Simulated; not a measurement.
Planning a run of the program on BAs (honeycomb monolayer). The input:

```yaml
crystal:
  lattice:
    - [3.3844929256, 0.0, 0.0]
    - [-1.6922464628, 2.9310568525, 0.0]
    - [0.0, 0.0, 23.2]
  atoms:
    - { symbol: B, position: [0.3333333333, 0.6666666667, 0.4998895178] }
    - { symbol: As, position: [0.6666666667, 0.3333333333, 0.5001104822] }
  periodic: [true, true, false]
kpoints:
  mp_grid: { grid: [9, 9, 1] }
hamiltonian:
  xc: pbe
scf:
  occupations: { method: fixed }
gw:
  n_empty_bands: 280
  ecut_chi: 66.0
  qp_bands: [v2, c2]
  qp_kpoints: band_edges
  screening: { model: godby_needs }
```

```sh
dft run input.yaml --threads 3 --pin off --max-ram 92160MiB --backend cuda --events-out ev --progress --plain --runs-dir out --devices 1 --max-vram 13GiB  # rebuilt from the run's record
```

Question: How long will it take on 1 × NVIDIA H100 80GB HBM3 (shared by 6 runs) with 3 threads of AMD EPYC 7R13 (Zen 3), shared host, and how much memory?

It took 33 s; on shared hardware allow 16 s to 66 s. Peak host memory was 2.0 GiB. The sizes that set the cost: 4517 plane waves a state, 12 irreducible k points, 289 bands summed, 271 plane waves in the screening and 6 SCF cycles.

The screening grows as filled bands × empty bands × pairs of k points, times the square of the screening basis for the matrix.

[Paths, hosts, dates, memory and timing lines, banners, echoed tables and standing remarks are left out of the program output.]

[Logs are printed without paths, hosts, clocks, repeated set-up lines and the standing remarks that a program may print on its own settings, such as how far it seeks lower states.]

[Runs of the session that timed out or met a known fault of the program may be left out.]

[Cells called generated may have been cut or substituted from an entry of the Crystallography Open Database or the Materials Project.]

[Hosts, paths, dates, database ids (printed as entryN), source tags and the programs' standing remarks are cut or masked in the printed files.]
